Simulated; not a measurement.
# SiC/GaN/HfB2: a contact from a semiconductor to a metal, part 4 of 5

Aim: where the metal's Fermi level sits in the semiconductor's gap in SiC/GaN/HfB2, and what the stack passes. The semiconductor is SiC zinc blende(111), undoped, with its far face capped by hydrogen, and the metal is HfB2 AlB2(0001), with GaN zinc blende(111) between them (whole bilayers). After relaxation the nearest pair at the metal is B–Ga at 2.68 Å, at a slant. The common net has a side of 3.097 Å, which strains the semiconductor by +0.0 %, the layer between by -3.7 % and the metal by -1.7 %, against typed lattice constants near PBE's. The first steps treat the bulk crystals alone.

PBE DFT, plane waves, PAW files (the session's first sound run).

So far, channels of the lower lead: step 5 (T(E) from the semiconductor into the metal, atomic planes …) 0.0278.

### Step 6. The contact's transmission, atomic planes in the barrier 6, gap between the electrodes 10 Å

Level of this step: PBE DFT, plane waves, PAW files; ballistic transmission by layer matching between semi-infinite leads.

System of this step: SiC/GaN/HfB2. The cell holds 39 atoms: 7 C, 7 Si, 3 N, 3 Ga, 12 B, 6 Hf and 1 H. Cell: a = 3.097 Å, b = 3.097 Å, c = 60.219 Å, α = 90.0°, β = 90.0°, γ = 120.0°. Regions: left electrode, 14 atoms (7 C and 7 Si); barrier, 6 atoms (3 N and 3 Ga); right electrode, 18 atoms (12 B and 6 Hf). Vacuum lies along c.

A thicker layer between them.

Input file input.yaml:

```yaml
crystal:
  lattice:
    - [3.097, 0.0, 0.0]
    - [-1.5485, 2.6820806755, 0.0]
    - [0.0, 0.0, 60.2187296652]
  atoms:
    - { symbol: C, position: [0.66666667, 0.33333333, 0.1345096458] }
    - { symbol: Si, position: [0.0, 0.0, 0.1450065351] }
    - { symbol: C, position: [0.0, 0.0, 0.1765011067] }
    - { symbol: Si, position: [0.33333333, 0.66666667, 0.1869979959] }
    - { symbol: C, position: [0.33333333, 0.66666667, 0.2184925676] }
    - { symbol: Si, position: [0.66666667, 0.33333333, 0.2289894568] }
    - { symbol: C, position: [0.66666667, 0.33333333, 0.2604840285] }
    - { symbol: Si, position: [0.0, 0.0, 0.2709809177] }
    - { symbol: C, position: [0.0, 0.0, 0.3024754893] }
    - { symbol: Si, position: [0.33333333, 0.66666667, 0.3129723786] }
    - { symbol: C, position: [0.33333333, 0.66666667, 0.3444669502] }
    - { symbol: Si, position: [0.66666667, 0.33333333, 0.3549638395] }
    - { symbol: C, position: [0.66666667, 0.33333333, 0.3866809056] }
    - { symbol: Si, position: [0.0, 0.0, 0.3965988923] }
    - { symbol: "N", position: [0.0, 0.0, 0.4262572619] }
    - { symbol: Ga, position: [0.33333333, 0.66666667, 0.4392147477] }
    - { symbol: "N", position: [0.33333333, 0.66666667, 0.4707835418] }
    - { symbol: Ga, position: [0.66666667, 0.33333333, 0.483651153] }
    - { symbol: "N", position: [0.66666667, 0.33333333, 0.5154157745] }
    - { symbol: Ga, position: [0.0, 0.0, 0.5292325009] }
    - { symbol: B, position: [0.33333333, 0.66666667, 0.5623765158] }
    - { symbol: B, position: [0.66666667, 0.33333333, 0.5630799924] }
    - { symbol: Hf, position: [0.0, 0.0, 0.5915956039] }
    - { symbol: B, position: [0.33333333, 0.66666667, 0.620971451] }
    - { symbol: B, position: [0.66666667, 0.33333333, 0.620971451] }
    - { symbol: Hf, position: [0.0, 0.0, 0.650169856] }
    - { symbol: B, position: [0.33333333, 0.66666667, 0.679368261] }
    - { symbol: B, position: [0.66666667, 0.33333333, 0.679368261] }
    - { symbol: Hf, position: [0.0, 0.0, 0.7085666661] }
    - { symbol: B, position: [0.33333333, 0.66666667, 0.7377650711] }
    - { symbol: B, position: [0.66666667, 0.33333333, 0.7377650711] }
    - { symbol: Hf, position: [0.0, 0.0, 0.7669634761] }
    - { symbol: B, position: [0.33333333, 0.66666667, 0.7961618811] }
    - { symbol: B, position: [0.66666667, 0.33333333, 0.7961618811] }
    - { symbol: Hf, position: [0.0, 0.0, 0.8253602862] }
    - { symbol: B, position: [0.33333333, 0.66666667, 0.8545586912] }
    - { symbol: B, position: [0.66666667, 0.33333333, 0.8545586912] }
    - { symbol: Hf, position: [0.0, 0.0, 0.8837570962] }
    - { symbol: H, position: [0.66666667, 0.33333333, 0.1162429038] }
kpoints:
  mp_grid: { grid: [12, 12, 1] }
scf:
  occupations: { method: fermi_dirac, width: 0.1 }
  max_iter: 150
hamiltonian:
  xc: pbe
efield:
  axis: 3
  dipole_correction: true
output:
  transmission:
    kmesh: [18, 18]
    e_range: [-2.5, 2.5]
    de: 0.05
    leads: [[5, 7], [29, 32]]
  dos: { projected: true, e_range: [-6, 5], de: 0.05 }
  write_potential: true
  write_density: true
  volumetric_format: npy
```

On the command line:

```
$ dft run input.yaml --threads 4 --pin off --max-ram 16384MiB --backend cpu --events-out ev --progress --plain --runs-dir out
```

Numbers of over 12 decimals in the logs are rounded to 6 here.

What it wrote:

```text
[...]
Crystal: 39 atoms, lattice volume = 500.201 Å³
Basis set: ecut = 420 eV, 9729 PW (Γ)
Bands: 191, of which v1, the nominal top of the filled ones, is band 152 counted from 1 (151 counted from 0)
Symmetry: 6 space group operations
[...]
k-points: 19 of 144 (time reversal used)
[...]
SCF iter   1: F=—  HF=-114943.238843 eV  |F-HF|=—  |Δ(HF+E_count)|=         —  Δρ=4.38e-3  dr2=2.84e0  ethr=1.77e-3  p=-0.163 e·Å  D=-5.89e-2 V/Å  ΔV_dip=3.54 eV  dr2_dipole=6.33e-1  V_vac-E_F(+/−)=5.44/1.94 eV  ⟨swp⟩=7.9  Hψ=17993  notcnv=0  defer=149
[...]
SCF iter  13: F=-114943.105668 eV  HF=-114943.105668 eV  |F-HF|=1.41e-8  |Δ(HF+E_count)|=   1.25e-8  Δρ=1.46e-6  dr2=2.78e-8  ethr=3.30e-11  p=-0.087 e·Å  D=-3.13e-2 V/Å  ΔV_dip=1.89 eV  dr2_dipole=9.36e-10  V_vac-E_F(+/−)=4.58/2.74 eV  ⟨swp⟩=19.8  Hψ=15289  notcnv=0
[...]
SCF 1 converged in 13 iterations: F = -114943.105668 eV  dr2 = 2.78e-8
[...]
transmission: 187 of 1850 steps passed
transmission: 371 of 1850 steps passed
[...]
transmission: 1850 of 1850 steps passed
[...]
SCF converged after 13 iterations
Free energy (F): -114943.105668 eV
[...]
Internal energy: -114942.993761 eV  (E = F + TS)
E sigma→0 (E₀):  -114943.049714 eV
Entropy (-TS):   -0.111907 eV (-2.869 meV/atom)
Fermi energy:    11.363989 eV
Dipole field:    D = -0.031360 V/Å  (p = -0.086689 e·Å, saw-weighted, corrected)
Work function:   Φ+ = 4.5795 eV (in doubt: plateau slope 3.1e-1 eV/Å)   Φ− = 2.7397 eV
[...]
--- Band table (eV; the first three rows and the last of 19) ---
  k-point 0: bands = [... 148 lower, 11.0686, 11.6269, 12.1379, 12.1521, 12.1521, 12.5197, 12.5197, 12.5318, ... 35 higher]
  k-point 1: bands = [... 148 lower, 10.9811, 11.4892, 11.9862, 12.0029, 12.4702, 12.5771, 12.6362, 12.6837, ... 35 higher]
  k-point 2: bands = [... 148 lower, 10.6481, 10.7978, 11.1868, 11.2226, 12.5173, 12.7330, 12.9751, 13.0522, ... 35 higher]
  k-point 18: bands = [... 148 lower, 8.7099, 10.3145, 10.4995, 11.5422, 11.5422, 12.8850, 13.4103, 13.4663, ... 35 higher]
--- Transmission ---
  basis      : 73 plane waves across, 50 finite elements along
  points     : 37, standing for a mesh of 18 x 18
[...]
channels       : 2.777778e-2 a spin
[...]
slowest decay  : 0.0620 /Å at (0.4444, 0.0556)
[...]
channels       : 2.438272e-1 a spin
[...]
slowest decay  : 0.0517 /Å at (0.1111, 0.0556)
  junction   : crystal 0 to crystal 1, 16.95 to 44.25 Å
    transmission   : 0.000000e0 a spin
[...]
```

It took 4.4 min on 4 threads of Arm Neoverse V1, shared host; peak memory 3.5 GiB.

Numbers from this step:

```
free energy                      : -114943.1057 eV
Fermi energy                     : 11.36 eV
potential step in the lower lead : 131 meV
potential step in the upper lead : 69.6 meV
```

One spin. The transmission, zone mean by energy, zero at the Fermi level:

| energy (eV) | transmission, zone mean |
| --- | --- |
| -2.400 | 0.00761 |
| -2.200 | 0.00386 |
| -2.000 | 0.00293 |
| -1.800 | 6.5e-4 |
| -1.600 | 1.6e-4 |
| -1.400 | 0 |
| -1.200 | 0 |
| -1.000 | 0 |
| -0.800 | 0 |
| -0.600 | 0 |
| -0.400 | 0 |
| -0.200 | 0 |
| 0.000 | 0 |
| 0.200 | 0 |
| 0.400 | 0 |
| 0.600 | 0.00849 |
| 0.800 | 0.00421 |
| 1.000 | 0.0165 |
| 1.200 | 0.00894 |
| 1.400 | 0.0108 |
| 1.600 | 0.0255 |
| 1.800 | 0.0397 |
| 2.000 | 0.0473 |
| 2.200 | 0.0679 |
| 2.400 | 0.137 |

One spin. Open channels, zone mean against energy, zero at the Fermi level:

| energy (eV) | lower lead | upper lead |
| --- | --- | --- |
| -2.400 | 0.769 | 0.769 |
| -2.200 | 0.583 | 0.806 |
| -2.000 | 0.435 | 0.806 |
| -1.800 | 0.287 | 0.731 |
| -1.600 | 0.0648 | 0.806 |
| -1.400 | 0 | 0.713 |
| -1.200 | 0 | 0.602 |
| -1.000 | 0 | 0.528 |
| -0.800 | 0 | 0.540 |
| -0.600 | 0 | 0.262 |
| -0.400 | 0 | 0.225 |
| -0.200 | 0 | 0.299 |
| 0.000 | 0.0278 | 0.244 |
| 0.200 | 0.0648 | 0.299 |
| 0.400 | 0.120 | 0.522 |
| 0.600 | 0.176 | 0.633 |
| 0.800 | 0.213 | 0.75 |
| 1.000 | 0.306 | 0.880 |
| 1.200 | 0.343 | 0.997 |
| 1.400 | 0.361 | 1.20 |
| 1.600 | 0.509 | 1.42 |
| 1.800 | 0.565 | 1.66 |
| 2.000 | 0.602 | 1.64 |
| 2.200 | 0.639 | 1.73 |
| 2.400 | 0.843 | 1.66 |

Projected DOS an atom over height of the atomic layer and energy from the Fermi level. Layers: H C Si C Si C Si C Si C Si C Si C Si N Ga N Ga N Ga B2 Hf B2 Hf B2 Hf B2 Hf B2 Hf B2 Hf; projections on atoms miss part of the total, and the computed bands can run out at the top of the range; a column is the mean of 3 neighbouring layers, the last of those left over.

Ten even steps from '0' (0.00 states/eV) to '9' (0.93 states/eV), each cell a mean:
```
22222324969
22333224857
23323234646
23433445647
11123323637
11112212537
01112212535
00001113435
00001012213
00000000005
00000001107
00000002213
00000004323
11000023426
23220034436
36451334655
36463445544
36464645775
36564754454
36465743343
34354733333
33344622222
```
Columns: height of the atomic layer (Å) from 7.94 to 51.5 (not evenly spaced); rows upwards: energy from the Fermi level (eV) from -6 to 5.05.

The semiconductor's channels close between -1.55 and -0.15 eV. In the worse lead the potential repeats within 131 meV, which the program flags as too much for a lead, so a field runs through the lead, as a polar stacking gives, or the lead is short. At one or more of this run's solves the program warned of density in the dipole ramp over its bound, where dipole, forces and levels can be off.

### Step 7. The contact's transmission, atomic planes in the barrier 8, gap between the electrodes 12.69 Å

System of this step: SiC/GaN/HfB2. The cell holds 41 atoms: 7 C, 7 Si, 4 N, 4 Ga, 12 B, 6 Hf and 1 H. Cell: a = 3.097 Å, b = 3.097 Å, c = 62.906 Å, α = 90.0°, β = 90.0°, γ = 120.0°. Regions: left electrode, 14 atoms (7 C and 7 Si); barrier, 8 atoms (4 N and 4 Ga); right electrode, 18 atoms (12 B and 6 Hf). Vacuum lies along c.

A thicker layer between them.

Input file input.yaml:

```yaml
crystal:
  lattice:
    - [3.097, 0.0, 0.0]
    - [-1.5485, 2.6820806755, 0.0]
    - [0.0, 0.0, 62.9064260191]
  atoms:
    - { symbol: C, position: [0.66666667, 0.33333333, 0.1287626799] }
    - { symbol: Si, position: [0.0, 0.0, 0.1388110864] }
    - { symbol: C, position: [0.0, 0.0, 0.1689600428] }
    - { symbol: Si, position: [0.33333333, 0.66666667, 0.1790084492] }
    - { symbol: C, position: [0.33333333, 0.66666667, 0.2091574056] }
    - { symbol: Si, position: [0.66666667, 0.33333333, 0.219205812] }
    - { symbol: C, position: [0.66666667, 0.33333333, 0.2493547684] }
    - { symbol: Si, position: [0.0, 0.0, 0.2594031748] }
    - { symbol: C, position: [0.0, 0.0, 0.2895521313] }
    - { symbol: Si, position: [0.33333333, 0.66666667, 0.2996005377] }
    - { symbol: C, position: [0.33333333, 0.66666667, 0.3297494941] }
    - { symbol: Si, position: [0.66666667, 0.33333333, 0.3397979005] }
    - { symbol: C, position: [0.66666667, 0.33333333, 0.3701598452] }
    - { symbol: Si, position: [0.0, 0.0, 0.379654083] }
    - { symbol: "N", position: [0.0, 0.0, 0.4080452896] }
    - { symbol: Ga, position: [0.33333333, 0.66666667, 0.4204491628] }
    - { symbol: "N", position: [0.33333333, 0.66666667, 0.4506691705] }
    - { symbol: Ga, position: [0.66666667, 0.33333333, 0.4629870091] }
    - { symbol: "N", position: [0.66666667, 0.33333333, 0.4933944774] }
    - { symbol: Ga, position: [0.0, 0.0, 0.5057123159] }
    - { symbol: "N", position: [0.0, 0.0, 0.5361197842] }
    - { symbol: Ga, position: [0.33333333, 0.66666667, 0.5493461868] }
    - { symbol: B, position: [0.66666667, 0.33333333, 0.5810741134] }
    - { symbol: B, position: [0.0, 0.0, 0.5817475338] }
    - { symbol: Hf, position: [0.33333333, 0.66666667, 0.609044807] }
    - { symbol: B, position: [0.66666667, 0.33333333, 0.6371655621] }
    - { symbol: B, position: [0.0, 0.0, 0.6371655621] }
    - { symbol: Hf, position: [0.33333333, 0.66666667, 0.6651164563] }
    - { symbol: B, position: [0.66666667, 0.33333333, 0.6930673505] }
    - { symbol: B, position: [0.0, 0.0, 0.6930673505] }
    - { symbol: Hf, position: [0.33333333, 0.66666667, 0.7210182447] }
    - { symbol: B, position: [0.66666667, 0.33333333, 0.7489691389] }
    - { symbol: B, position: [0.0, 0.0, 0.7489691389] }
    - { symbol: Hf, position: [0.33333333, 0.66666667, 0.7769200331] }
    - { symbol: B, position: [0.66666667, 0.33333333, 0.8048709273] }
    - { symbol: B, position: [0.0, 0.0, 0.8048709273] }
    - { symbol: Hf, position: [0.33333333, 0.66666667, 0.8328218215] }
    - { symbol: B, position: [0.66666667, 0.33333333, 0.8607727157] }
    - { symbol: B, position: [0.0, 0.0, 0.8607727157] }
    - { symbol: Hf, position: [0.33333333, 0.66666667, 0.8887236099] }
    - { symbol: H, position: [0.66666667, 0.33333333, 0.1112763901] }
kpoints:
  mp_grid: { grid: [12, 12, 1] }
scf:
  occupations: { method: fermi_dirac, width: 0.1 }
  max_iter: 150
hamiltonian:
  xc: pbe
efield:
  axis: 3
  dipole_correction: true
output:
  transmission:
    kmesh: [18, 18]
    e_range: [-2.5, 2.5]
    de: 0.05
    leads: [[5, 7], [31, 34]]
  dos: { projected: true, e_range: [-6, 5], de: 0.05 }
  write_potential: true
  write_density: true
  volumetric_format: npy
```

What it wrote:

```text
[...]
Crystal: 41 atoms, lattice volume = 522.526 Å³
Basis set: ecut = 420 eV, 10159 PW (Γ)
Bands: 202, of which v1, the nominal top of the filled ones, is band 161 counted from 1 (160 counted from 0)
Symmetry: 6 space group operations
[...]
k-points: 19 of 144 (time reversal used)
[...]
points     : 37, standing for a mesh of 18 x 18
[...]
channels       : 2.777778e-2 a spin
[...]
slowest decay  : 0.0626 /Å at (0.4444, 0.0556)
[...]
channels       : 2.438272e-1 a spin
[...]
slowest decay  : 0.0512 /Å at (0.1111, 0.0556)
  junction   : crystal 0 to crystal 1, 16.95 to 46.93 Å
    transmission   : 0.000000e0 a spin
[...]
[key lines of the parts left out:]
SCF converged after 13 iterations
Free energy (F): -119110.875287 eV
Fermi energy:    11.401770 eV
Dipole field:    D = -0.029994 V/Å  (p = -0.086612 e·Å, saw-weighted, corrected)
Work function:   Φ+ = 4.5738 eV (in doubt: plateau slope 3.6e-1 eV/Å)   Φ− = 2.7417 eV
```

Elapsed: 4.6 min, on 4 threads; peak memory 3.8 GiB; 18 min of CPU time.

One spin. Transmission, zone mean against energy, zero at the Fermi level:

| energy (eV) | transmission, zone mean |
| --- | --- |
| -2.50 | 0.00693 |
| -2.35 | 0.0256 |
| -2.25 | 0.00144 |
| -2.10 | 0.00397 |
| -1.95 | 8.4e-4 |
| -1.80 | 0.00181 |
| -1.70 | 2.2e-4 |
| -1.55 | 8.4e-6 |
| -1.40 | 0 |
| -1.30 | 0 |
| -1.15 | 0 |
| -1.00 | 0 |
| -0.90 | 0 |
| -0.75 | 0 |
| -0.60 | 0 |
| -0.45 | 0 |
| -0.35 | 0 |
| -0.20 | 0 |
| -0.05 | 0 |
| 0.00 | 0 |
| 0.05 | 0 |
| 0.20 | 0 |
| 0.35 | 0 |
| 0.45 | 2.2e-4 |
| 0.60 | 0.00160 |
| 0.75 | 0.00251 |
| 0.90 | 0.00147 |
| 1.00 | 0.00247 |
| 1.15 | 0.00388 |
| 1.30 | 0.00339 |
| 1.40 | 0.00423 |
| 1.55 | 0.00779 |
| 1.70 | 0.0157 |
| 1.80 | 0.0231 |
| 1.95 | 0.0346 |
| 2.10 | 0.0526 |
| 2.25 | 0.0812 |
| 2.30 | 0.102 |
| 2.35 | 0.0882 |
| 2.50 | 0.114 |

The semiconductor's channels close between -1.55 and -0.15 eV. In the worse lead the potential repeats within 133 meV, which the program flags as too much for a lead, so a field runs through the lead, as a polar stacking gives, or the lead is short. At one or more of this run's solves the program warned of density in the dipole ramp over its bound, where dipole, forces and levels can be off.

### Step 8. Comparing the runs

Times are for 4 threads of Arm Neoverse V1, shared host. The runs compared:

```
no.  gap between the electrodes (Å)  potential step in the lower lead (meV)     time  memory (GiB)
  1                            7.32                                   119.5  3.7 min           3.2
  2                              10                                     131  4.4 min           3.5
  3                           12.69                                   132.9  4.6 min           3.8
```

The runs together. Table of transmission, zone mean by energy, zero at the Fermi level:

```csv
energy (eV),7.32,10,12.69
-2.400,0.0177,0.00761,0.00901
-2.350,0.0174,0.00840,0.0256
-2.200,0.0137,0.00386,0.00153
-2.100,0.0461,0.00308,0.00397
-2.000,0.00801,0.00293,9.3e-4
-1.800,0.00285,6.5e-4,0.00181
-1.600,5.9e-4,1.6e-4,5.1e-5
-1.400,0,0,0
-1.200,0,0,0
-1.000,0,0,0
-0.800,0,0,0
-0.600,0,0,0
-0.400,0,0,0
-0.200,0,0,0
0.000,0,0,0
0.200,0,0,0
0.400,0,0,0
0.600,0.0392,0.00849,0.00160
0.800,0.0123,0.00421,0.00210
0.950,0.0612,0.00800,0.00194
1.000,0.0527,0.0165,0.00247
1.200,0.0369,0.00894,0.00341
1.400,0.0431,0.0108,0.00423
1.600,0.0759,0.0255,0.00975
1.800,0.0950,0.0397,0.0231
1.850,0.0961,0.0435,0.0272
2.000,0.0820,0.0473,0.0390
2.200,0.0793,0.0679,0.0659
2.400,0.112,0.137,0.0921
```

[end of part 4 of 5]

[Logs are printed without paths, hosts, clocks, repeated set-up lines and the standing remarks that a program may print on its own settings, such as how far it seeks lower states.]

[Hosts, paths, dates, database ids (printed as entryN), source tags and the programs' standing remarks are cut or masked in the printed files.]
